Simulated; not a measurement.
**How settings change the result for Zr2CO2 MXene, 4 layers (80 atoms)**

Aim: see how far forces, energy and gap of Zr2CO2 MXene, 4 layers (80 atoms) move when the settings change, and what each change costs. A setting counts as converged where the r.m.s. difference of forces stays under 1 % of the r.m.s. force.

Program: an electronic-structure code. Level of theory: Kohn-Sham DFT, PBE+D3(BJ), PAW (set soft_2), plane waves. Results are calculated unless marked as measured.

Most raw output is cut from this account.

## (1) Set-up

The cell holds 80 atoms: 16 C, 32 Zr and 32 O. Cell: a = 6.752 Å, b = 6.752 Å, c = 40.780 Å, α = 90.0°, β = 90.0°, γ = 120.0°. It derives from Zr2CO2 (Zr2CO2 MXene). 4 layers of Zr2CO2 MXene (a = 3.31 Å), 2 x 2 cells, biaxial strain +2 %, every second layer slid by 0.667 of a1 + 2 a2; facing planes 2.84, 2.72, 2.82 Å apart; 14 Å of vacuum. Regions: layer 1, 20 atoms (4 C, 8 Zr and 8 O); layer 2, 20 atoms (4 C, 8 Zr and 8 O); layer 3, 20 atoms (4 C, 8 Zr and 8 O); layer 4, 20 atoms (4 C, 8 Zr and 8 O). Vacuum lies along c.

What the set-up can't give: The cell is under 6 Å thick along two periodic directions, so every atom has periodic images of itself close by, which move with it.

## (2) Plane-wave single point

The first run fixes the reference, at a cutoff of 420 eV.

File input.yaml:

```yaml
crystal:
  lattice:
    - [6.7524, 0.0, 0.0]
    - [-3.3762, 5.84775, 0.0]
    - [0.0, 0.0, 40.78]
  atoms:
    - { symbol: C, position: [0.00404, 0.00017, 0.22835] }
    - { symbol: Zr, position: [0.16704, 0.33497, 0.26193] }
    - { symbol: Zr, position: [0.33202, 0.1635, 0.19448] }
    - { symbol: O, position: [0.33551, 0.16654, 0.28419] }
    - { symbol: O, position: [0.16881, 0.33586, 0.17151] }
    - { symbol: C, position: [0.00351, 0.50165, 0.2282] }
    - { symbol: Zr, position: [0.16715, 0.83519, 0.26144] }
    - { symbol: Zr, position: [0.33121, 0.66489, 0.19415] }
[... 68 atom lines left out ...]
    - { symbol: Zr, position: [0.00114, 0.50102, 0.80599] }
    - { symbol: Zr, position: [0.16966, 0.33593, 0.73823] }
    - { symbol: O, position: [0.1698, 0.33611, 0.82837] }
    - { symbol: O, position: [0.99997, 0.49975, 0.71548] }
kpoints:
  mp_grid: { grid: [2, 2, 1] }
hamiltonian:
  xc: pbe
  dispersion: d3bj
scf:
  occupations: { method: fixed }
output:
  forces: true
  populations: intrinsic
  dos:
    method: { smearing: { sigma: 0.15 } }
    de: 0.1
    projected:
      site_lists:
        C: [C]
        O: [O]
        Zr: [Zr]
        layer_1: [0, 1, 2, 3, 4, 5, 6, 7, 8, 9, 10, 11, 12, 13, 14, 15, 16, 17, 18, 19]
        layer_2: [20, 21, 22, 23, 24, 25, 26, 27, 28, 29, 30, 31, 32, 33, 34, 35, 36, 37, 38, 39]
        layer_3: [40, 41, 42, 43, 44, 45, 46, 47, 48, 49, 50, 51, 52, 53, 54, 55, 56, 57, 58, 59]
        layer_4: [60, 61, 62, 63, 64, 65, 66, 67, 68, 69, 70, 71, 72, 73, 74, 75, 76, 77, 78, 79]
  eigenvalues: true
  write_density: true
  write_potential: true
  volumetric_format: npy
  elf: true
```

Started as:

```
> dft run input.yaml --threads 4 --pin off --max-ram 8192MiB --backend cpu --events-out ev --progress --plain --runs-dir out
```

It took 2.2 min on 4 threads of Arm Neoverse V2, shared host; peak memory 6.6 GiB.

The program notes that it cut back its work space to fit the memory limit and the exchange-correlation potential is rough where the density is thin.

Numbers from this run:

```
free energy                                      : -156170.1001 eV
free energy per atom                             : -1952.1263 eV/atom
SCF cycles                                       : 12
r.m.s. force component                           : 0.4005 eV/Å
longest force                                    : 1.22 eV/Å
Fermi energy                                     : 6.043 eV
gap (highest filled to lowest empty level) : 0.844 eV
potential in mid-vacuum, over the Fermi level    : 5.424 eV
potential 4.5 Å over the upper face              : 5.409 eV
potential 4.5 Å under the lower face             : 5.441 eV
```

The r.m.s. force component of 0.40 eV/Å sets the scale for the differences below.

## (3) Functional RPBE+D3(BJ)

This functional strengthens the gradient correction of exchange, which tends to weaken binding against PBE. Besides, the parameters of the dispersion term change with the functional.

This step: Kohn-Sham DFT, RPBE+D3(BJ), PAW (set soft_2), plane waves.

input.yaml, as its differences from that of step 2:

```diff
@@ -10,3 +10,3 @@
 hamiltonian:
-  xc: pbe
+  xc: rpbe
   dispersion: d3bj
@@ -30,5 +30 @@
   eigenvalues: true
-  write_density: true
-  write_potential: true
-  volumetric_format: npy
-  elf: true
```

Wall time 2 min (4 threads); peak memory 6.5 GiB; 7.9 min of CPU time.

Forces differ from the reference by 505 meV/Å r.m.s., 126 % of their size; the gap by +0.026 eV.

## (4) Cutoff 600 eV

A higher cutoff tests whether the basis of the reference is converged. It goes from 420 to 600 eV.

This step: Kohn-Sham DFT, PBE+D3(BJ), PAW (set soft_2), plane waves.

input.yaml, as its differences from that of step 3:

```diff
@@ -10,3 +10,3 @@
 hamiltonian:
-  xc: rpbe
+  xc: pbe
   dispersion: d3bj
@@ -16,3 +16,3 @@
   forces: true
-  populations: intrinsic
+  populations: true
   dos:
@@ -30 +30,3 @@
   eigenvalues: true
+basis:
+  ecutwfc: "600 eV"
```

Elapsed: 4.1 min, on 4 threads; peak memory 6.8 GiB; 16 min of CPU time.

Forces differ from the reference by 0.53 meV/Å r.m.s., 0.13 % of their size, well within a tolerance of 1 %; the energy by -3.0 meV/atom. It took 4.1 min and 12 cycles; the reference's time can't be set against it, since the two runs asked for unlike analyses.

## (5) Isolated slab (cell lengthened by the program)

Periodic images along the normal couple through the vacuum; this run cuts them off.

input.yaml, as its differences from that of step 4:

```diff
@@ -7,2 +7,3 @@
     [... the 80 atom lines of step 2 ...]
+  periodic: [true, true, false]
 kpoints:
@@ -18,3 +19,3 @@
   dos:
-    method: { smearing: { sigma: 0.15 } }
+    method: { smearing: { sigma: 0.08 } }
     de: 0.1
@@ -30,3 +31,4 @@
   eigenvalues: true
-basis:
-  ecutwfc: "600 eV"
+  write_density: true
+  write_potential: true
+  volumetric_format: npy
```

Elapsed: 5.5 min, on 4 threads; peak memory 7.5 GiB; 21 min of CPU time.

The program notes that it cut back its work space to fit the memory limit and it set the height of the cell itself.

Forces differ from the reference by 1.8 meV/Å r.m.s., 0.46 % of their size; the energy by +0.26 meV/atom and the gap by -0.011 eV. It took 5.5 min and 12 cycles; the reference's time can't be set against it, since the two runs asked for unlike analyses.

Numbers from this run:

```
free energy                                      : -156170.0797 eV
free energy per atom                             : -1952.1260 eV/atom
SCF cycles                                       : 12
r.m.s. force component                           : 0.4006 eV/Å
longest force                                    : 1.216 eV/Å
Fermi energy                                     : -5.42 eV
gap (highest filled to lowest empty level) : 0.8327 eV
potential 4.5 Å over the upper face              : 5.357 eV
potential 4.5 Å under the lower face             : 5.483 eV
spilling of the projection                       : 0.004095
```

Length of the force by element:

| element | coordination | atoms | mean length of the force (eV/Å) | spread | least | most |
| --- | --- | --- | --- | --- | --- | --- |
| C | all | 16 | 0.212 | 0.109 | 0.0597 | 0.477 |
| O | all | 32 | 0.696 | 0.161 | 0.384 | 1.03 |
| Zr | all | 32 | 0.786 | 0.219 | 0.402 | 1.22 |

Löwdin charges by element (they lack the spilled electrons, 0.033 e an atom on average):

| element | coordination | atoms | mean charge (e) | spread | least | most |
| --- | --- | --- | --- | --- | --- | --- |
| C | all | 16 | -0.924 | 0.002 | -0.926 | -0.920 |
| O | all | 32 | -0.65 | 0.0045 | -0.658 | -0.638 |
| Zr | all | 32 | 1.19 | 0.007 | 1.18 | 1.21 |

By region:

| region | atoms | mean length of the force (eV/Å) |
| --- | --- | --- |
| layer 1 | 20 | 0.595 |
| layer 2 | 20 | 0.536 |
| layer 3 | 20 | 0.781 |
| layer 4 | 20 | 0.627 |

Density of states as counts of states in windows of 0.5 eV (from the Fermi level), total and the larger projections:

| from (eV) | to (eV) | total | Zr d | O p | layer 4 | layer 3 | layer 1 | layer 2 |
| --- | --- | --- | --- | --- | --- | --- | --- | --- |
| -10 | -9.5 | 3.4 | 0.4 | 0.1 | 1.5 | 1.6 | 0.2 | 0.1 |
| -9.5 | -9 | 19.8 | 4.1 | 0.3 | 5.5 | 5.6 | 4.7 | 3.9 |
| -9 | -8.5 | 8.8 | 2.3 | 0.1 | 0.9 | 0.8 | 3.0 | 4.0 |
| -8.5 | -6 | 0.0 | 0.0 | 0.0 | 0.0 | 0.0 | 0.0 | 0.0 |
| -6 | -5.5 | 0.1 | 0.0 | 0.1 | 0.1 | 0.1 | 0.0 | 0.0 |
| -5.5 | -5 | 7.7 | 2.3 | 3.5 | 2.2 | 2.0 | 1.6 | 1.8 |
| -5 | -4.5 | 33.8 | 8.9 | 20.6 | 9.2 | 9.7 | 6.8 | 8.0 |
| -4.5 | -4 | 61.9 | 14.6 | 40.8 | 16.7 | 14.3 | 16.2 | 14.5 |
| -4 | -3.5 | 51.8 | 11.1 | 36.2 | 11.7 | 12.9 | 13.4 | 13.5 |
| -3.5 | -3 | 36.0 | 3.9 | 27.6 | 7.8 | 8.6 | 9.7 | 9.5 |
| -3 | -2.5 | 4.6 | 1.2 | 1.1 | 1.5 | 1.3 | 1.0 | 0.8 |
| -2.5 | -2 | 25.3 | 7.5 | 6.2 | 8.3 | 7.2 | 5.5 | 4.0 |
| -2 | -1.5 | 23.1 | 6.2 | 6.5 | 3.6 | 4.9 | 6.4 | 7.9 |
| -1.5 | -1 | 23.7 | 5.3 | 5.2 | 6.9 | 6.8 | 5.3 | 4.3 |
| -1 | -0.5 | 16.0 | 3.2 | 4.6 | 2.4 | 2.6 | 4.6 | 6.1 |
| -0.5 | 0 | 3.2 | 0.4 | 0.9 | 1.0 | 1.0 | 0.8 | 0.4 |
| 0 | 0.5 | 0.8 | 0.1 | 0.2 | 0.0 | 0.0 | 0.2 | 0.6 |
| 0.5 | 1 | 3.7 | 2.4 | 1.1 | 1.4 | 1.4 | 0.7 | 0.2 |
| 1 | 1.5 | 14.3 | 10.5 | 2.9 | 3.0 | 3.1 | 3.7 | 4.1 |
| 1.5 | 2 | 14.1 | 11.8 | 1.3 | 3.9 | 3.8 | 3.3 | 2.9 |
| 2 | 2.5 | 3.9 | 2.9 | 0.6 | 0.5 | 0.5 | 1.1 | 1.6 |
| 2.5 | 3 | 21.2 | 17.1 | 1.8 | 6.1 | 6.0 | 4.7 | 4.0 |

The curve was stored every 0.10 eV, coarse against its broadening of 0.08 eV, so these counts are rough.

With fixed occupations the program's Fermi level is the highest filled level.

Between -26 and -10 eV lie 64 more states.

The stored curve holds about 384 of the 640 electrons; the rest, give or take the few that broadening carries across the Fermi level, lie in deeper levels below its range.

The levels nearest the highest filled one (over half full), pooled over k-points and spins:

| level less the highest filled one (eV) | occupation |
| --- | --- |
| -0.19 | 2 |
| -0.172 | 2 |
| -0.0785 | 2 |
| -0.0567 | 2 |
| -0.0175 | 2 |
| 0 | 2 |
| 0.833 | 0 |
| 0.848 | 0 |
| 0.864 | 0 |
| 0.883 | 0 |
| 0.889 | 0 |
| 0.909 | 0 |

Planar average of the electrostatic potential energy along the normal, with the Fermi level as zero, after a running mean with a triangular window 4 Å wide at its base:

| height (Å) | potential energy (eV) |
| --- | --- |
| 0.0 | 5.48 |
| 2.1 | 5.48 |
| 4.4 | 5.38 |
| 6.6 | -2.86 |
| 8.9 | -9.03 |
| 11.0 | -8.48 |
| 13.2 | 0.89 |
| 15.5 | -9.46 |
| 17.6 | -9.38 |
| 19.9 | -0.61 |
| 22.1 | -7.47 |
| 24.2 | -9.13 |
| 26.5 | -4.55 |
| 28.7 | -2.24 |
| 31.0 | -9.23 |
| 33.1 | -9.00 |
| 35.3 | 3.33 |
| 37.5 | 5.35 |
| 39.7 | 5.36 |
| 42.0 | 5.36 |
| 44.1 | 5.36 |
| 46.3 | 5.36 |
| 48.6 | 5.36 |
| 50.7 | 5.36 |
| 53.0 | 5.36 |
| 55.2 | 5.36 |
| 57.3 | 5.36 |
| 59.6 | 5.45 |
| 61.8 | 5.48 |
| 64.1 | 5.48 |
| 66.2 | 5.48 |
| 68.4 | 5.48 |
| 70.7 | 5.48 |
| 72.8 | 5.48 |
| 75.1 | 5.48 |
| 77.2 | 5.48 |

## (6) K-mesh 3×3×1

A denser mesh tests the sampling of the Brillouin zone.

input.yaml, as its differences from that of step 5:

```diff
@@ -7,5 +7,4 @@
     [... the 80 atom lines of step 2 ...]
-  periodic: [true, true, false]
 kpoints:
-  mp_grid: { grid: [2, 2, 1] }
+  mp_grid: { grid: [3, 3, 1] }
 hamiltonian:
@@ -31,4 +30 @@
   eigenvalues: true
-  write_density: true
-  write_potential: true
-  volumetric_format: npy
```

Elapsed: 4.2 min, on 4 threads; peak memory 5.9 GiB.

Forces differ from the reference by 18 meV/Å r.m.s., 4.5 % of their size, over a tolerance of 1 %; the energy by -9.3 meV/atom and the gap by +0.023 eV. It took 4.2 min and 11 cycles; the reference's time can't be set against it, since the two runs asked for unlike analyses. This is the tighter run, so the reference isn't converged in this setting (nor is this run shown to be).

## (7) Cutoff 350 eV

A lower cutoff means fewer plane waves; the question is what that does to the forces. It goes from 420 to 350 eV.

input.yaml, as its differences from that of step 6:

```diff
@@ -8,3 +8,3 @@
 kpoints:
-  mp_grid: { grid: [3, 3, 1] }
+  mp_grid: { grid: [2, 2, 1] }
 hamiltonian:
@@ -30 +30,3 @@
   eigenvalues: true
+basis:
+  ecutwfc: "350 eV"
```

Elapsed: 100 s, on 4 threads; peak memory 5.9 GiB; 6.6 min of CPU time.

The program notes that the cutoff lies under the one recommended for these potentials.

Forces differ from the reference by 11 meV/Å r.m.s., 2.8 % of their size, over a tolerance of 1 %; the energy by +41 meV/atom.

## (8) Γ point alone

Γ alone is the cheapest sampling; it is sound only if the cell is large enough.

input.yaml, as its differences from that of step 7:

```diff
@@ -8,3 +8,3 @@
 kpoints:
-  mp_grid: { grid: [2, 2, 1] }
+  mp_grid: { grid: [1, 1, 1] }
 hamiltonian:
@@ -18,3 +18,3 @@
   dos:
-    method: { smearing: { sigma: 0.08 } }
+    method: { smearing: { sigma: 0.15 } }
     de: 0.1
@@ -30,3 +30 @@
   eigenvalues: true
-basis:
-  ecutwfc: "350 eV"
```

Run time: 27 s. Hardware: 4 threads; peak memory 2.1 GiB; 1.7 min of CPU time.

Forces differ from the reference by 174 meV/Å r.m.s., 44 % of their size, far over a tolerance of 1 %; the energy by +224 meV/atom and the gap by -0.28 eV. The setting is coarser than the default on purpose.

## (9) What each setting buys

Differences are against the plane-wave reference (Kohn-Sham DFT, PBE+D3(BJ), PAW (set soft_2), plane waves), whose r.m.s. force component is 0.401 eV/Å. Energies are set beside the reference only for runs with its functional, potentials and electron count. Times are for 4 threads of Arm Neoverse V2, shared host. The reference's time includes ELF and grids, which some other runs skip.

| run | Δ force, r.m.s. (meV/Å) | share of r.m.s. force (%) | Δ energy (meV/atom) | Δ gap (eV) | cycles | time | host memory (GiB) |
| --- | --- | --- | --- | --- | --- | --- | --- |
| reference | - | - | - | - | 12 | 2.2 min | 6.6 |
| functional RPBE+D3(BJ) | 505 | 126 | - | 0.0258 | 11 | 2 min | 6.5 |
| cutoff 600 eV | 0.525 | 0.131 | -3.05 | -3.0e-4 | 12 | 4.1 min | 6.8 |
| isolated slab (cell lengthened by the program) | 1.83 | 0.458 | 0.255 | -0.0113 | 12 | 5.5 min | 7.5 |
| k-mesh 3×3×1 | 18.1 | 4.51 | -9.29 | 0.0234 | 11 | 4.2 min | 5.9 |
| cutoff 350 eV | 11.3 | 2.81 | 41.3 | -3.0e-4 | 12 | 100 s | 5.9 |
| Γ point alone | 174 | 43.5 | 224 | -0.278 | 14 | 27 s | 2.1 |

(Continued in part 2 of 2.)

[Logs are printed without paths, hosts, clocks, repeated set-up lines and the standing remarks that a program may print on its own settings, such as how far it seeks lower states.]

[Hosts, paths, dates, database ids (printed as entryN), source tags and the programs' standing remarks are cut or masked in the printed files.]
